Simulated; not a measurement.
# Simulated STM of Ta(111), part 2 of 3

Aim: Tersoff-Hamann images and vacuum spectra of Ta(111).

Plane-wave DFT, r2SCAN, built-in PAW (the session's first sound run).

So far, work function, upper face (eV): step 2 (relaxing the slab) 3.84.

## Step 3: Band densities for the images

This step: plane-wave DFT, r2SCAN, built-in PAW; Tersoff-Hamann images.

In the Tersoff-Hamann model the current follows the density of the states between the Fermi level and the bias, at the tip's place. That density is a faint tail, so the mesh is dense, empty bands are added and converged tightly, and narrow windows give the spectrum.

The input, input.yaml:

```yaml
crystal:
  lattice:
    - [4.6810468882, 2.9e-09, 0.0]
    - [-2.3405234466, 4.0539055201, 0.0]
    - [0.0, 0.0, 25.5996322596]
  atoms:
    - { symbol: Ta, position: [0.0, 0.0, 0.3320360197] }
    - { symbol: Ta, position: [0.6666666667, 0.3333333333, 0.3693613486] }
    - { symbol: Ta, position: [0.3333333333, 0.6666666667, 0.4066866776] }
    - { symbol: Ta, position: [0.0, 0.0, 0.4381861519] }
    - { symbol: Ta, position: [0.6666666667, 0.3333333333, 0.4785470628] }
    - { symbol: Ta, position: [0.3333333333, 0.6666666667, 0.5144425168] }
    - { symbol: Ta, position: [0.0, 0.0, 0.5502033744] }
    - { symbol: Ta, position: [0.6666666667, 0.3333333333, 0.5928646482] }
    - { symbol: Ta, position: [0.3333333333, 0.6666666667, 0.6222461006] }
    - { symbol: Ta, position: [0.0, 0.0, 0.6519663294] }
kpoints:
  mp_grid: { grid: [18, 18, 1] }
hamiltonian:
  xc: r2scan
scf:
  occupations: { method: fermi_dirac, width: 0.05 }
  convergence: { dr2_threshold: 1.0e-09 }
  n_extra_bands: 22
efield:
  axis: 3
  dipole_correction: true
  ramp_position: 0.97
  ramp_width: 0.06
output:
  band_densities:
    - { e_range: [-0.2, 0] }
    - { e_range: [-0.7, 0] }
    - { e_range: [-1.5, 0] }
    - { e_range: [0, 0.2] }
    - { e_range: [0, 0.7] }
    - { e_range: [0, 1.5] }
    - { e_range: [-2.0, -1.8] }
    - { e_range: [-1.8, -1.6] }
    - { e_range: [-1.6, -1.4] }
    - { e_range: [-1.4, -1.2] }
    - { e_range: [-1.2, -1.0] }
    - { e_range: [-1.0, -0.8] }
    - { e_range: [-0.8, -0.6] }
    - { e_range: [-0.6, -0.4] }
    - { e_range: [-0.4, -0.2] }
    - { e_range: [0.2, 0.4] }
    - { e_range: [0.4, 0.6] }
    - { e_range: [0.6, 0.8] }
    - { e_range: [0.8, 1.0] }
    - { e_range: [1.0, 1.2] }
    - { e_range: [1.2, 1.4] }
    - { e_range: [1.4, 1.6] }
    - { e_range: [1.6, 1.8] }
    - { e_range: [1.8, 2.0] }
  band_residual_tolerance: 0.0001
  dos: { projected: true, e_range: [-5, 4] }
  write_potential: true
  write_density: true
  volumetric_format: npy
```

The run is started by

```
$ dft run input.yaml --threads 4 --pin off --max-ram 6144MiB --backend cpu --events-out ev --progress --plain --runs-dir out
```

Numbers of over 12 decimals in the logs are rounded to 6 here.

Output:

```text
[...]
Crystal: 10 atoms, lattice volume = 485.792 Å³
Basis set: ecut = 500 eV, 12375 PW (Γ), exchange–correlation on 144×144×768 points (64 copies of the dense FFT grid, shifted against one another)
Bands: 87, of which v1, the nominal top of the filled ones, is band 65 counted from 1 (64 counted from 0)
Symmetry: 6 space group operations
[...]
k-points: 37 of 324 (time reversal used)
[...]
SCF iter   1: F=—  HF=-99435.732517 eV  |F-HF|=—  |Δ(HF+E_count)|=         —  Δρ=7.01e-3  dr2=2.69e0  dr2_τ=1.96e-1  ethr=1.77e-3  p=-0.032 e·Å  D=-1.19e-2 V/Å  ΔV_dip=0.30 eV  dr2_dipole=2.88e-2  V_vac-E_F(+/−)=4.41/4.11 eV  ⟨swp⟩=9.8  Hψ=15259  notcnv=0  defer=244
[...]
SCF iter  16: F=-99435.776345 eV  HF=-99435.776345 eV  |F-HF|=2.62e-10  |Δ(HF+E_count)|=  2.04e-10  Δρ=9.19e-8  dr2=2.56e-10  dr2_τ=5.13e-12  ethr=1.00e-12  p=-0.035 e·Å  D=-1.31e-2 V/Å  ΔV_dip=0.33 eV  dr2_dipole=3.46e-14  V_vac-E_F(+/−)=3.84/3.51 eV  ⟨swp⟩=6.6  Hψ=5851  notcnv=0
SCF 1 converged in 16 iterations: F = -99435.776345 eV  dr2 = 2.56e-10
[...]
SCF converged after 16 iterations
an eigenvalue changed by more than its tolerance at an iteration that met the thresholds in force, so the SCF went on 2 times, its first undamped step at iteration 12: the last check found none over its tolerance
Free energy (F): -99435.776345 eV
[...]
Internal energy: -99435.663132 eV  (E = F + TS)
E sigma→0 (E₀):  -99435.719738 eV
Entropy (-TS):   -0.113214 eV (-11.321 meV/atom)
Fermi energy:    4.660225 eV
Dipole field:    D = -0.013074 V/Å  (p = -0.035098 e·Å, saw-weighted, corrected)
Work function:   Φ+ = 3.8421 eV   Φ− = 3.5074 eV
[...]
--- Band table (eV; the first three rows and the last of 37) ---
  k-point 0: bands = [... 61 lower, 3.7728, 4.1912, 4.1912, 4.5823, 4.7484, 4.7484, 4.9150, 5.2936, ... 18 higher]
  k-point 1: bands = [... 61 lower, 3.8452, 4.1913, 4.2124, 4.5990, 4.7526, 4.7710, 4.9497, 5.2836, ... 18 higher]
  k-point 2: bands = [... 61 lower, 3.9895, 4.2127, 4.2690, 4.6411, 4.7696, 4.8344, 5.0332, 5.2568, ... 18 higher]
  k-point 36: bands = [... 61 lower, 4.2516, 4.4665, 4.4711, 4.5163, 4.5912, 4.6039, 4.8603, 4.8615, ... 18 higher]
--- Band densities, each state counted as filled ---
  window                                       electrons  max residual (eV)  cut levels
  e_range: [-0.2, 0]                            2.697531             4.1e-6           0
  e_range: [-0.7, 0]                           10.524691             4.1e-6           0
  e_range: [-1.5, 0]                           21.938272             4.1e-6           0
  e_range: [0, 0.2]                             3.117284             4.9e-6           0
  e_range: [0, 0.7]                             7.475309             1.2e-5           0
  e_range: [0, 1.5]                            11.864198             2.4e-5           0
  e_range: [-2, -1.8]                           2.419753             3.1e-6           0
  e_range: [-1.8, -1.6]                         3.043210             3.1e-6           0
  e_range: [-1.6, -1.4]                         3.179012             3.2e-6           0
  e_range: [-1.4, -1.2]                         2.314815             3.1e-6           0
  e_range: [-1.2, -1]                           2.913580             2.9e-6           0
  e_range: [-1, -0.8]                           3.098765             3.1e-6           0
  e_range: [-0.8, -0.6]                         2.666667             3.2e-6           0
  e_range: [-0.6, -0.4]                         3.401235             3.0e-6           0
  e_range: [-0.4, -0.2]                         3.092593             3.2e-6           0
  e_range: [0.2, 0.4]                           1.327160             6.0e-6           0
  e_range: [0.4, 0.6]                           1.925926             7.2e-6           0
  e_range: [0.6, 0.8]                           1.623457             1.2e-5           0
  e_range: [0.8, 1]                             1.166667             8.3e-6           0
  e_range: [1, 1.2]                             1.067901             1.7e-5           0
  e_range: [1.2, 1.4]                           1.055556             2.2e-5           0
  e_range: [1.4, 1.6]                           1.333333             2.4e-5           0
  e_range: [1.6, 1.8]                           1.543210             1.9e-5           0
  e_range: [1.8, 2]                             1.617284             3.6e-5           0
```

It took 1.7 min on 4 threads of Intel Xeon Platinum 8488C (Sapphire Rapids), shared host; peak memory 3.5 GiB; 6.6 min of CPU time.

This step gave:

| Quantity | Value |
| --- | --- |
| energy at zero smearing | -99435.7197 eV |
| work function, upper face | 3.842 eV |
| work function, lower face | 3.507 eV |
| dipole along the normal | -0.03510 e·Å |
| decay constant at -0.2 V | 1.037 Å⁻¹ |
| decay constant at -0.7 V | 1.082 Å⁻¹ |
| decay constant at -1.5 V | 1.120 Å⁻¹ |
| decay constant at +0.2 V | 0.9998 Å⁻¹ |
| decay constant at +0.7 V | 0.9732 Å⁻¹ |
| decay constant at +1.5 V | 0.9601 Å⁻¹ |
| step between the vacuum levels | 0.3347 eV |

Tip height over the top atom over a1 and a2. Constant current at the density 2.938e-05 e/Å^3, sample bias +0.2 V.

Ten even steps from '_' (3.89 Å) to '@' (4.11 Å):
```
@@@@%%##**++==--------==++**##%%@@@@
@@%%%%##**++====--====++**##%%%%@@@@
%%####**++============++**####%%%%%%
##****++++==========++++****########
**++++================++++**********
==========================++++++++++
----================----------------
------==========--------::::::::::--
----============----::::........::::
----====++====----::....______....::
--==++++++++==----::..________..::--
==++******++==--::..__________..::--
****####****++--::..________..::--++
####%%####**++--::..______..::--++**
%%%%%%%%##**++--::........::--++**##
@@@@@@%%##**++--::::..::::--++**##%%
@@@@@@%%##**++----::::----++**##%%@@
@@@@@@%%##**==----------==**##%%@@@@
```
Columns: a1 from 0 to 0.944; rows upwards: a2 from 0 to 0.944.

Tip height over the top atom over a1 and a2. Constant current at the density 6.533e-04 e/Å^3, sample bias -0.2 V.

Ten even steps from '_' (2.15 Å) to '@' (2.78 Å):
```
@@@@%%##**++============++**##%%@@@@
@@%%####**++==========++**####%%@@@@
%%####**++++========++++**####%%%%%%
##****++++++++++++++++++****########
++++++++++++++++++++++++++++********
========++++++++++==========++++++==
========++++++++========------------
--======++++++======----::::::::::--
--======++++======--::::........::::
--====++++++====--::::..______..::::
====++++++++====--::..________..::--
==++******++==--::..__________..::--
++**####**++==--::..________..::--==
##########**++--::..______..::--++**
%%%%%%%%##**++--::........::--++**##
@@@@@@%%##**++--::::::::::--++**##%%
@@@@@@%%##**==----::::----==**##%%@@
@@@@@@%%##++====------====++##%%@@@@
```
Columns: a1 from 0 to 0.944; rows upwards: a2 from 0 to 0.944.

Tip height over the top atom over a1 and a2. Constant current at the density 4.748e-05 e/Å^3, sample bias -0.7 V.

Ten even steps from '_' (3.88 Å) to '@' (4.08 Å):
```
@@@@%%%%##****++++++++****##%%%%@@@@
@@%%%%####**************####%%%%@@@@
%%%%######************######%%%%%%%%
####################################
********############****************
++******##########******++++++++++++
++++****########****++++============
==++****######****++==----::::::----
==++****####****++==--::::....::::--
==++****##****++==--::..______..::--
++****####****++--::..________..::--
++**######**++==--::__________::--==
**########**++==::..________..::==++
##%%%%%%##**++==::..______..::==++**
%%%%%%%%##**++==::::....::::==++**##
@@@@@@%%##**++==--::::::--==++**##%%
@@@@@@%%##**++==--------==++**##%%@@
@@@@@@%%##**++++======++++**##%%@@@@
```
Columns: a1 from 0 to 0.944; rows upwards: a2 from 0 to 0.944.

Tip height over the top atom over a1 and a2. Constant current at the density 1.837e-03 e/Å^3, sample bias -1.5 V.

Values in Å, 12 rows by 16 columns, each cell a mean:
```
2.68 2.65 2.61 2.57 2.54 2.51 2.50 2.49 2.49 2.50 2.52 2.54 2.58 2.62 2.66 2.68
2.63 2.60 2.58 2.56 2.55 2.54 2.54 2.54 2.54 2.54 2.55 2.57 2.59 2.61 2.63 2.64
2.54 2.54 2.55 2.55 2.56 2.57 2.57 2.57 2.56 2.55 2.54 2.54 2.54 2.54 2.54 2.54
2.49 2.51 2.53 2.55 2.57 2.58 2.58 2.57 2.55 2.53 2.50 2.48 2.46 2.45 2.45 2.47
2.44 2.49 2.53 2.55 2.57 2.57 2.56 2.54 2.50 2.46 2.41 2.37 2.34 2.34 2.36 2.39
2.43 2.48 2.53 2.55 2.56 2.56 2.53 2.49 2.44 2.38 2.32 2.28 2.26 2.27 2.31 2.37
2.44 2.50 2.53 2.55 2.55 2.52 2.48 2.42 2.34 2.27 2.22 2.19 2.19 2.23 2.29 2.37
2.47 2.52 2.55 2.56 2.54 2.49 2.43 2.36 2.27 2.21 2.17 2.16 2.19 2.24 2.31 2.39
2.53 2.57 2.59 2.57 2.53 2.46 2.39 2.31 2.23 2.19 2.18 2.19 2.23 2.30 2.38 2.46
2.60 2.62 2.62 2.59 2.53 2.45 2.37 2.30 2.25 2.23 2.24 2.26 2.31 2.38 2.46 2.54
2.67 2.67 2.65 2.60 2.53 2.46 2.40 2.35 2.33 2.33 2.34 2.38 2.43 2.50 2.57 2.63
2.69 2.68 2.64 2.59 2.53 2.48 2.44 2.42 2.41 2.41 2.43 2.47 2.52 2.58 2.63 2.68
```
Columns: a1 from 0 to 0.944; rows upwards: a2 from 0 to 0.944.

Density over a1 and a2. Constant height 4 Å over the top atom, sample bias -0.7 V.

Ten even steps from '_' (3.73 × 1e-5 e/Å³) to '@' (5.77 × 1e-5 e/Å³):
```
@@@@%%##**++++========++++**##%%@@@@
@@%%####**++++++++++++++**####%%@@@@
######****++++++++++++****######%%%%
********************************##**
++++++++************++++++++++++++++
==++++++**********++++++============
====++++********++++====------------
--==++++******++++==--::::::::::::::
--==++++****++++==--::............::
--==++++**++++==--::....______....::
==++++****++++==::....________....::
==++******++==--::..__________..::--
++**####**++==--::..________..::--==
**######**++==--::..______..::--==++
##%%%%##**++==--::........::--==++**
@@@@@@%%##++==--::......::--==++##%%
@@@@@@%%**++==--::::::::--==++**%%@@
@@@@@@##**++====------====++**##@@@@
```
Columns: a1 from 0 to 0.944; rows upwards: a2 from 0 to 0.944.

The local density of states 4 A over the top atom by energy, zero at the Fermi level; values in e/(Å³ eV):

| energy (eV) | mean over the cell | over Ta (atom 10) |
| --- | --- | --- |
| -1.90 | 1.1e-5 | 6.3e-6 |
| -1.70 | 9.7e-6 | 6.6e-6 |
| -1.50 | 1.2e-5 | 1.0e-5 |
| -1.30 | 1.3e-5 | 8.6e-6 |
| -1.10 | 2.1e-5 | 2.2e-5 |
| -0.90 | 3.3e-5 | 3.3e-5 |
| -0.70 | 4.4e-5 | 3.5e-5 |
| -0.50 | 2.6e-5 | 3.8e-5 |
| -0.30 | 3.4e-5 | 4.7e-5 |
| -0.10 | 1.6e-4 | 1.9e-4 |
| 0.10 | 1.5e-4 | 1.9e-4 |
| 0.30 | 1.4e-4 | 1.4e-4 |
| 0.50 | 3.1e-4 | 3.1e-4 |
| 0.70 | 1.2e-4 | 1.2e-4 |
| 0.90 | 7.6e-5 | 9.0e-5 |
| 1.10 | 1.0e-4 | 1.5e-4 |
| 1.30 | 1.2e-4 | 1.9e-4 |
| 1.50 | 3.1e-4 | 4.2e-4 |
| 1.70 | 2.2e-4 | 3.7e-4 |
| 1.90 | 7.8e-4 | 0.00140 |

States from 0 to 0.7 eV. Table of planar mean of the window's density by height over the top atom:

| height over the top atom (Å) | planar mean of the window's density (e/Å³) |
| --- | --- |
| 1.50 | 0.0112 |
| 1.75 | 0.00781 |
| 2.00 | 0.00529 |
| 2.25 | 0.00351 |
| 2.50 | 0.00229 |
| 2.75 | 0.00147 |
| 3.00 | 9.4e-4 |
| 3.25 | 5.9e-4 |
| 3.50 | 3.7e-4 |
| 3.75 | 2.3e-4 |
| 4.00 | 1.4e-4 |
| 4.25 | 8.5e-5 |
| 4.50 | 5.2e-5 |
| 4.75 | 3.2e-5 |
| 5.00 | 1.9e-5 |
| 5.25 | 1.2e-5 |
| 5.50 | 7.0e-6 |
| 5.75 | 4.2e-6 |
| 6.00 | 2.6e-6 |
| 6.25 | 1.5e-6 |
| 6.50 | 9.2e-7 |
| 6.75 | 5.5e-7 |
| 7.00 | 3.3e-7 |

Projected DOS per atom over height of the atomic layer and energy from the Fermi level. Layers: Ta Ta Ta Ta Ta Ta Ta Ta Ta Ta from below.

Ten even steps from '_' (0.19 states/eV) to '@' (2.63 states/eV), each cell a mean:
```
::--::++--::==--::::
==----==::::--==::==
==::..::::..::::..--
**::::........--..**
++::::........::..**
==..::__..____::..::
::__::__..____....::
::....__..____....::
--::::......::::----
%%==::==::::--::==**
@@++==========--++**
++**----====--==**##
======--++##--====++
++**++****++========
----::..::..::--====
______..____..__....
::::----..::--::::::
::::====------++----
..::::::::::::....__
____....::........__
__......::::......__
____________________
```
Columns: height of the atomic layer (Å) from 8.5 to 16.7 (not evenly spaced); rows upwards: energy from the Fermi level (eV) from -4.97 to 3.92.

Band density in the ca plane at fractional y = 0.000, with atoms of Ta within 0.2 Å of it.

Ten steps, logarithmic in the rise over the least value, from '0' (0.00 Å⁻³) to '9' (0.11 Å⁻³), each cell a mean:
```
01235787788877766765677677889877986431000000
00124567876665676555556765666677565321000000
00122356765444555444455554444566443221000000
00112345555444444444444444334455433211000000
00112344554444444344444444444444432210000000
00112334444444433334443334445444432210000000
00112344444444443334443334444444432210000000
00112345554444444444444444344454433210000000
00112346655444555444455544334555443211000000
00123457765555566544555654555576554321000000
00135677877766676655566776778777776421000000
01236898789877767765688678899977997531000000
```
Columns run along c (16.0 Å, from fractional 0.22 to 0.85 of the cell), rows up along a (4.7 Å). Atoms in or near the plane, at fractional coordinates: Ta at (0.33, 0.00), Ta at (0.44, 0.00), Ta at (0.55, 0.00), Ta at (0.65, 0.00).

Band density in the ca plane at fractional y = 0.000, with atoms of Ta within 0.2 Å of it.

Ten steps, logarithmic in the rise over the least value, from '0' (0.00 Å⁻³) to '9' (0.28 Å⁻³), each cell a mean:
```
01235898889877777876688788889888986421000000
00134678987766677666666776677788664321000000
00123467876555566656666655555676543210000000
00122456666555555556665555555665433210000000
00112345555555555556655555566555432110000000
00112344556665545566655555666554432110000000
00112345556665555556655555666554432110000000
00112345665555555556665555555655432210000000
00123456766555566556666655555666543210000000
00123568876665676666666765566787654311000000
00135788988777787766677777778788875321000000
01246898789888877876788778899878986421000000
```
Columns run along c (16.0 Å, from fractional 0.22 to 0.85 of the cell), rows up along a (4.7 Å). Atoms in or near the plane, at fractional coordinates: Ta at (0.33, 0.00), Ta at (0.44, 0.00), Ta at (0.55, 0.00), Ta at (0.65, 0.00).

Band density in the ca plane at fractional y = 0.000, with atoms of Ta within 0.2 Å of it.

Values in Å⁻³, 7 rows by 16 columns, each cell a mean:
```
0.00 0.04 0.24 0.23 0.16 0.19 0.15 0.14 0.20 0.19 0.22 0.25 0.08 0.01 0.00 0.00
0.00 0.02 0.10 0.13 0.08 0.11 0.09 0.09 0.11 0.07 0.11 0.12 0.03 0.00 0.00 0.00
0.00 0.01 0.04 0.08 0.09 0.08 0.09 0.11 0.07 0.08 0.10 0.06 0.02 0.00 0.00 0.00
0.00 0.01 0.03 0.07 0.11 0.07 0.09 0.12 0.06 0.09 0.12 0.05 0.01 0.00 0.00 0.00
0.00 0.01 0.05 0.08 0.08 0.08 0.09 0.10 0.08 0.07 0.10 0.07 0.02 0.00 0.00 0.00
0.00 0.02 0.14 0.16 0.09 0.13 0.09 0.09 0.14 0.09 0.13 0.16 0.03 0.00 0.00 0.00
0.00 0.05 0.28 0.24 0.20 0.19 0.19 0.17 0.21 0.24 0.26 0.27 0.10 0.01 0.00 0.00
```
Columns run along c (16.0 Å, from fractional 0.22 to 0.85 of the cell), rows up along a (4.7 Å). Atoms in or near the plane, at fractional coordinates: Ta at (0.33, 0.00), Ta at (0.44, 0.00), Ta at (0.55, 0.00), Ta at (0.65, 0.00).

By hand: a state at energy E under a flat barrier decays with κ = 0.512 √(barrier in eV) Å⁻¹. For the window at +0.2 V the mean barrier is 3.84 − (+0.10) = 3.74 eV, so κ = 0.99 Å⁻¹ for states at the zone centre; the fit gives 1.00 Å⁻¹. The two agree.

Over the biases and setpoints the corrugation runs from 0.13 to 0.93 Å.

(Part 2 of 3 ends here.)

[Logs are printed without paths, hosts, clocks, repeated set-up lines and the standing remarks that a program may print on its own settings, such as how far it seeks lower states.]

[Hosts, paths, dates, database ids (printed as entryN), source tags and the programs' standing remarks are cut or masked in the printed files.]
